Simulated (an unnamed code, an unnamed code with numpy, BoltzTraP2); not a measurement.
# MgPbO2 (invented, CuAu-ordered zincblende type): deformation potentials from strained cells

Aim: how do the band edges of MgPbO2 (invented, CuAu-ordered zincblende type) move and split under small strains? The cell was relaxed beforehand at this level; its volume lies 20.3 % over that of the starting entry.

Main program and level: unnamed code; DFT PBE, scalar-relativistic, plane waves, PAW.

Most raw output is cut from this account.

### 1. Starting point

The structure is tetragonal, space group P-4m2 (No. 115). The conventional cell has a = 3.567 Å, b = 3.567 Å, c = 5.275 Å, α = 90.00°, β = 90.00°, γ = 90.00°. Mg has 4 O at 2.05 Å nearest. Nearest to Pb lie 4 O at 2.42 Å. O has 2 Mg at 2.05 Å and 2 Pb at 2.42 Å nearest. Farther neighbours and most contacts between anions are not listed.

Coordinates:

```cif
data_structure
_symmetry_space_group_name_H-M 'P-4m2'
_symmetry_Int_Tables_number 115
_cell_length_a 3.5673
_cell_length_b 3.5673
_cell_length_c 5.2748
_cell_angle_alpha 90.000
_cell_angle_beta 90.000
_cell_angle_gamma 90.000
_cell_volume 67.13
loop_
_atom_site_label
_atom_site_type_symbol
_atom_site_symmetry_multiplicity
_atom_site_Wyckoff_symbol
_atom_site_fract_x
_atom_site_fract_y
_atom_site_fract_z
_atom_site_occupancy
Mg1 Mg 1 a 0.00000 0.00000 0.00000 1
Pb1 Pb 1 c 0.50000 0.50000 0.50000 1
O1 O 2 g 0.00000 0.50000 0.19036 1
```

### 2. Tight relaxation

The runs that follow take small differences, which need a base closer to rest than an ordinary relaxation gives.

File input.yaml:

```yaml
crystal:
  lattice:
    - [3.5673022633, 0.0, 0.0]
    - [0.0, 3.5673022633, 0.0]
    - [0.0, 0.0, 5.2748383535]
  atoms:
    - { symbol: Mg, position: [0.0, 0.0, 0.0] }
    - { symbol: Pb, position: [0.5, 0.5, 0.5] }
    - { symbol: O, position: [0.0, 0.5, 0.1903617488] }
    - { symbol: O, position: [0.5, 0.0, 0.8096382512] }
kpoints:
  mp_grid: { grid: [8, 8, 6] }
hamiltonian:
  xc: pbe
scf:
  occupations: { method: fixed }
output:
  forces: true
  stress: true
  eigenvalues: true
relax:
  adjacent_minimum: "off"
  f_tol: 0.001
  max_steps: 60
  cell: { stress_tol: 0.01 }
```

Launch:

```
$ dft run input.yaml --threads 2 --pin off --max-ram 5120MiB --backend cpu --events-out ev --progress --plain --runs-dir out
```

Elapsed: 9.3 s, on 2 threads of Arm Neoverse V2, shared host; peak memory 0.4 GiB; 18 s of CPU time.

Little changed from the start: no atom moved by 0.005 Å and no cell edge by 0.1 %.

This step gave:

* free energy: -14966.6677 eV
* pressure: -0.004566 GPa
* energy per atom: -3741.6669 eV
* volume per atom: 16.78 Å³
* VBM k: -0.5, -0.5, -0.5
* CBM k: 0, 0, -0.5
* gap on the ground-state mesh: 0.8259 eV
* direct gap on the ground-state mesh: 1.634 eV

### 3. Curvature at the band edges

The curvature is taken from levels at small steps around each extremum, in 13 directions and at two step lengths.

input.yaml, the sections that differ from step 2:

```yaml
scf:
  occupations: { method: gaussian, width: 0.01 }
  n_extra_bands: 10
output:
  eigenvalues: true
  eigenstates:
    kpoints:
      - [0.0, 0.0, -0.5]
      - [0.00454203, 0.0, -0.5]
      - [0.0, 0.00454203, -0.5]
      - [0.0, 0.0, -0.493283867]
      - [0.0032117, 0.0032117, -0.5]
      - [0.0032117, -0.0032117, -0.5]
      - [0.0032117, 0.0, -0.495250977]
      - [0.0032117, 0.0, -0.504749023]
      [... 257 more points cut here ...]
checkpoint:
  read: start.run
  write: ck
  compress: false
  write_wavefunctions: false
  write_every: 100000
# crystal, kpoints, hamiltonian: as in step 2
# relax: removed
```

Run time: 24 s. Hardware: 2 threads; peak memory 0.46 GiB; 47 s of CPU time.

Numbers from this step:

* gap: 0.8259 eV
* least direct gap at the extrema: 1.634 eV

Principal masses from central differences at 0.008 and 0.03 1/Å; none where several bands meet, where no mass tensor could be fitted or where the gap at the point is too small for a parabola. Band extrema:

```csv
band,point,k1,k2,k3,valleys in the zone,degeneracy,E - E_VBM (eV),direct gap there (eV),m1 (m_e),m2 (m_e),m3 (m_e),DOS mass of one valley (m_e),conductivity mass (m_e),non-parabolicity (1/eV)
conduction,Z,0,0,-0.5,1,1,0.8259,1.634,0.206,0.33,0.33,0.282,0.275,-
conduction,M,-0.5,-0.5,0,1,2,0.8809,1.764,-,-,-,-,-,-
conduction,R,0,-0.5,-0.5,2,1,1.146,2.759,0.584,1.1,14.5,2.1,1.11,-
valence,A,-0.5,-0.5,-0.5,1,1,0,2.128,0.786,1,1,0.924,0.918,-
valence,X,0,-0.5,0,2,1,-0.4946,1.667,-,-,-,-,-,-
```

The refined gap is 0.826 eV, within a few meV of the value on the ground-state mesh. Spin–orbit coupling is left out, and with these heavy atoms it can move the edges and change the masses.

### 4. Strained cell: uniform, +0.5 %

Uniform scaling of the cell gives the volume potentials and the stiffness against it.

The cell differs from the one that the last finished run ended in (a 3.567 → 3.585 Å, b 3.567 → 3.585 Å, c 5.275 → 5.301 Å).

File input.yaml:

```yaml
crystal:
  lattice:
    - [3.5851387746, 0.0, 0.0]
    - [0.0, 3.5851387746, 0.0]
    - [0.0, 0.0, 5.3012125453]
  atoms:
    - { symbol: Mg, position: [0.0, 0.0, 0.0] }
    - { symbol: Pb, position: [0.5, 0.5, 0.5] }
    - { symbol: O, position: [0.0, 0.5, 0.1903617488] }
    - { symbol: O, position: [0.5, 0.0, 0.8096382512] }
kpoints:
  mp_grid: { grid: [6, 6, 4] }
hamiltonian:
  xc: pbe
scf:
  occupations: { method: gaussian, width: 0.01 }
  n_extra_bands: 8
output:
  forces: true
  stress: true
  eigenvalues: true
  eigenstates:
    kpoints:
      - [0.0, 0.0, 0.5]
      - [0.5, 0.5, 0.0]
      - [0.0, 0.5, 0.5]
      - [0.5, 0.0, 0.5]
      - [0.5, 0.5, 0.5]
  write_potential: true
  volumetric_format: npy
relax:
  adjacent_minimum: "off"
  f_tol: 0.002
  max_steps: 30
```

The job ended after 7.8 s (2 threads; peak memory 0.37 GiB; 15 s of CPU time).

No atom moved by 0.005 Å in the relaxation.

A gap read on the k-mesh alone can miss the band edges.

From the run's Fermi level; bands 1 to 18 are filled. Levels at the listed points:

```csv
k1,k2,k3,band 16 (eV),band 17 (eV),band 18 (eV),band 19 (eV),band 20 (eV),band 21 (eV)
0,0,0.5,-2.898,-2.898,-1.2,0.4184,5.089,5.297
0.5,0.5,0,-3.69,-3.566,-1.285,0.5026,0.5026,5.202
0,0.5,0.5,-3.165,-2.737,-2.002,0.7583,3.87,5.243
0.5,0,0.5,-3.165,-2.737,-2.002,0.7583,3.87,5.243
0.5,0.5,0.5,-4.193,-3.741,-0.4184,1.727,1.727,5.121
```

The pressure is -1.19 GPa.

### 5. Strained cell: uniform, -0.5 %

The same strain reversed: the difference of the two runs gives the linear term.

The cell differs from the one that the last finished run ended in (a 3.585 → 3.549 Å, b 3.585 → 3.549 Å, c 5.301 → 5.248 Å).

input.yaml: that of step 4 with these lines changed.

```diff
@@ -2,5 +2,5 @@
   lattice:
-    - [3.5851387746, 0.0, 0.0]
-    - [0.0, 3.5851387746, 0.0]
-    - [0.0, 0.0, 5.3012125453]
+    - [3.549465752, 0.0, 0.0]
+    - [0.0, 3.549465752, 0.0]
+    - [0.0, 0.0, 5.2484641617]
   atoms:
```

The job ended after 7.7 s (2 threads; peak memory 0.38 GiB; 15 s of CPU time).

No atom moved by 0.005 Å in the relaxation.

From the run's Fermi level; bands 1 to 18 are filled. Levels at the listed points:

```csv
k1,k2,k3,band 16 (eV),band 17 (eV),band 18 (eV),band 19 (eV),band 20 (eV),band 21 (eV)
0,0,0.5,-3.026,-3.026,-1.242,0.4067,5.145,5.387
0.5,0.5,0,-3.84,-3.712,-1.308,0.4311,0.4311,5.157
0,0.5,0.5,-3.3,-2.861,-2.05,0.7053,3.919,5.328
0.5,0,0.5,-3.3,-2.861,-2.05,0.7053,3.919,5.328
0.5,0.5,0.5,-4.364,-3.886,-0.4067,1.702,1.702,5.083
```

The pressure is 1.27 GPa.

### 6. Strained cell: along x, +0.5 %

A stretch along x gives the potentials and stresses for that axis.

The cell differs from the one that the last finished run ended in (a 3.549 → 3.585 Å, b 3.549 → 3.567 Å, c 5.248 → 5.275 Å).

input.yaml: that of step 5 with these lines changed.

```diff
@@ -2,5 +2,5 @@
   lattice:
-    - [3.549465752, 0.0, 0.0]
-    - [0.0, 3.549465752, 0.0]
-    - [0.0, 0.0, 5.2484641617]
+    - [3.5851387746, 0.0, 0.0]
+    - [0.0, 3.5673022633, 0.0]
+    - [0.0, 0.0, 5.2748383535]
   atoms:
```

Wall time 16 s (2 threads); peak memory 0.4 GiB.

Hardly anything moved in the relaxation; the energy changed by under 0.2 meV an atom.

From the run's Fermi level; bands 1 to 18 are filled. Levels at the listed points:

```csv
k1,k2,k3,band 16 (eV),band 17 (eV),band 18 (eV),band 19 (eV),band 20 (eV),band 21 (eV)
0,0,0.5,-2.96,-2.933,-1.212,0.413,5.103,5.277
0.5,0.5,0,-3.738,-3.614,-1.29,0.4624,0.4956,5.182
0,0.5,0.5,-3.221,-2.794,-2.023,0.7464,3.886,5.263
0.5,0,0.5,-3.21,-2.775,-2.013,0.7539,3.873,5.266
0.5,0.5,0.5,-4.247,-3.79,-0.413,1.708,1.746,5.1
```

### 7. Strained cell: along x, -0.5 %

The opposite sign, so that central differences cancel the even orders.

The cell differs from the one that the last finished run ended in (a 3.585 → 3.549 Å).

input.yaml: that of step 6 with these lines changed.

```diff
@@ -2,3 +2,3 @@
   lattice:
-    - [3.5851387746, 0.0, 0.0]
+    - [3.549465752, 0.0, 0.0]
     - [0.0, 3.5673022633, 0.0]
```

It took 16 s on 2 threads; peak memory 0.4 GiB; 31 s of CPU time.

No atom moved by 0.005 Å in the relaxation.

From the run's Fermi level; bands 1 to 18 are filled. Levels at the listed points:

```csv
k1,k2,k3,band 16 (eV),band 17 (eV),band 18 (eV),band 19 (eV),band 20 (eV),band 21 (eV)
0,0,0.5,-2.991,-2.962,-1.229,0.4126,5.13,5.324
0.5,0.5,0,-3.789,-3.663,-1.302,0.4383,0.4739,5.178
0,0.5,0.5,-3.241,-2.802,-2.029,0.7187,3.905,5.309
0.5,0,0.5,-3.254,-2.822,-2.039,0.7105,3.917,5.306
0.5,0.5,0.5,-4.298,-3.836,-0.4126,1.683,1.723,5.105
```

### 8. Strained cell: along z, +0.5 %

A stretch along z gives the potentials and stresses for that axis.

The cell differs from the one that the last finished run ended in (a 3.549 → 3.567 Å, c 5.275 → 5.301 Å).

input.yaml: that of step 7 with these lines changed.

```diff
@@ -2,5 +2,5 @@
   lattice:
-    - [3.549465752, 0.0, 0.0]
+    - [3.5673022633, 0.0, 0.0]
     - [0.0, 3.5673022633, 0.0]
-    - [0.0, 0.0, 5.2748383535]
+    - [0.0, 0.0, 5.3012125453]
   atoms:
```

Elapsed: 7.7 s, on 2 threads; peak memory 0.37 GiB.

From the run's Fermi level; bands 1 to 18 are filled. Levels at the listed points:

```csv
k1,k2,k3,band 16 (eV),band 17 (eV),band 18 (eV),band 19 (eV),band 20 (eV),band 21 (eV)
0,0,0.5,-2.928,-2.928,-1.216,0.4185,5.116,5.344
0.5,0.5,0,-3.74,-3.614,-1.296,0.4802,0.4802,5.198
0,0.5,0.5,-3.196,-2.764,-2.019,0.723,3.902,5.287
0.5,0,0.5,-3.196,-2.764,-2.019,0.723,3.902,5.287
0.5,0.5,0.5,-4.243,-3.786,-0.4185,1.703,1.703,5.126
```

### 9. Strained cell: along z, -0.5 %

The cell differs from the one that the last finished run ended in (c 5.301 → 5.248 Å).

input.yaml: that of step 8 with these lines changed.

```diff
@@ -4,3 +4,3 @@
     - [0.0, 3.5673022633, 0.0]
-    - [0.0, 0.0, 5.3012125453]
+    - [0.0, 0.0, 5.2484641617]
   atoms:
```

Wall time 7.7 s (2 threads); peak memory 0.38 GiB.

From the run's Fermi level; bands 1 to 18 are filled. Levels at the listed points:

```csv
k1,k2,k3,band 16 (eV),band 17 (eV),band 18 (eV),band 19 (eV),band 20 (eV),band 21 (eV)
0,0,0.5,-2.995,-2.995,-1.225,0.4075,5.118,5.339
0.5,0.5,0,-3.788,-3.662,-1.296,0.4547,0.4547,5.162
0,0.5,0.5,-3.262,-2.833,-2.033,0.7416,3.888,5.285
0.5,0,0.5,-3.262,-2.833,-2.033,0.7416,3.888,5.285
0.5,0.5,0.5,-4.311,-3.84,-0.4075,1.727,1.727,5.078
```

### 10. Deformation potentials

Levels of different cells share no zero. Differences between bands need none; single edges are taken against the potential at the nuclei and a deep semicore band.

This step: DFT PBE, scalar-relativistic, plane waves, PAW (unnamed code with numpy post-processing).

Numbers from this step:

```yaml
modulus_for_uniform_scaling_voigt: 82.2 GPa
conduction_volume_potential: 1.835 eV, from the deepest semicore band
valence_volume_potential: 1.052 eV, from the deepest semicore band
longitudinal_constants: 123, 123, 105.7 GPa, along x, y and z of the run's Cartesian frame, ions relaxed
effective_acoustic_potentials: 1.78, 2.02 eV, electrons and holes, as the scattering model takes them: the volume part, with a shear part where a uniaxial potential or b and d were obtained; below cubic symmetry the r.m.s. over the strain directions that were run, each counted once
bulk_modulus: 81.8 GPa
volume_deformation_potential_of_the_gap: 0.783 eV, dE_gap/dlnV
pressure_coefficient_of_the_gap: -6.9 meV/GPa
```

Central differences at +-0.005; hydro per unit volume strain; mean over a degenerate set; potential at the nuclei: smooth potential under a Gaussian of 0.2 Å, mean over atoms; neither reference gives absolute potentials. Deformation, by row:

```csv
strain,band,point,kx (Å⁻¹),ky (Å⁻¹),kz (Å⁻¹),"dE/d(strain), from the electrostatic potential at the nuclei (eV)",the same from the deepest semicore band (eV),lowest branch less the mean (eV),highest branch less the mean (eV)
hydro,conduction,Z,0,0,-0.596,-1.08,1.835,-,-
hydro,conduction,M,-0.881,-0.881,0,0.911,3.826,0,0
hydro,conduction,R,0,-0.881,-0.596,0.296,3.211,-,-
hydro,valence,A,-0.881,-0.881,-0.596,-1.864,1.052,-,-
xx,conduction,Z,0,0,-0.596,-0.95,2.446,-,-
xx,conduction,M,-0.881,-0.881,0,1.298,4.694,-3.441,3.441
xx,conduction,R,0,-0.881,-0.596,1.778,5.174,-,-
xx,conduction,R,-0.881,0,-0.596,3.347,6.743,-,-
xx,valence,A,-0.881,-0.881,-0.596,-1.032,2.365,-,-
zz,conduction,Z,0,0,-0.596,-1.346,0.583,-,-
zz,conduction,M,-0.881,-0.881,0,0.1,2.029,0,0
zz,conduction,R,0,-0.881,-0.596,-4.301,-2.372,-,-
zz,valence,A,-0.881,-0.881,-0.596,-3.539,-1.61,-,-
```

One per cent more volume, by uniform scaling, moves the gap of 0.83 eV by +8 meV.

### 11. Summary of results

| Property | Result |
| --- | --- |
| modulus for uniform scaling (Voigt) | 82.2 GPa |
| conduction volume potential | 1.835 eV, from the deepest semicore band |
| valence volume potential | 1.052 eV, from the deepest semicore band |
| longitudinal constants | 123, 123, 105.7 GPa, along x, y and z of the run's Cartesian frame, ions relaxed |
| effective acoustic potentials | 1.78, 2.02 eV, electrons and holes, as the scattering model takes them: the volume part, with a shear part where a uniaxial potential or b and d were obtained; below cubic symmetry the r.m.s. over the strain directions that were run, each counted once |
| bulk modulus | 81.8 GPa |
| volume deformation potential of the gap | 0.783 eV, dE_gap/dlnV |
| pressure coefficient of the gap | -6.9 meV/GPa |

In words: The gap changes by 0.78 eV per unit of uniform volume strain, and by -7 meV per GPa of hydrostatic pressure. Uniform shrinking of the cell narrows the gap. Pressure strains the axes unevenly, so the pressure coefficient follows from the strain along each axis and is not the volume potential over the bulk modulus. Differences between bands need no reference. Shifts of a single edge depend on the reference, and neither one used here is absolute. The order of the valleys is fragile: by their volume potentials in PBE the M valley drops below the Z valley at a volume change of about -2.8 %, while the starting entry lies at -16.8 %, beyond that point. Spin–orbit coupling is left out, which can shift and split bands of the heavier elements. The structure was built on a prototype and is not known to exist; its stability against other structures was not tested. Below cubic symmetry pressure strains the axes unequally, so the pressure coefficient is built from the potentials along the axes and differs from −a/B.

[Launcher and loader lines and one remark on files are left out of these logs.]

[Logs are printed without paths, hosts, clocks, repeated set-up lines and the standing remarks that a program may print on its own settings, such as how far it seeks lower states.]

[Hosts, paths, dates, database ids (printed as entryN), source tags and the programs' standing remarks are cut or masked in the printed files.]
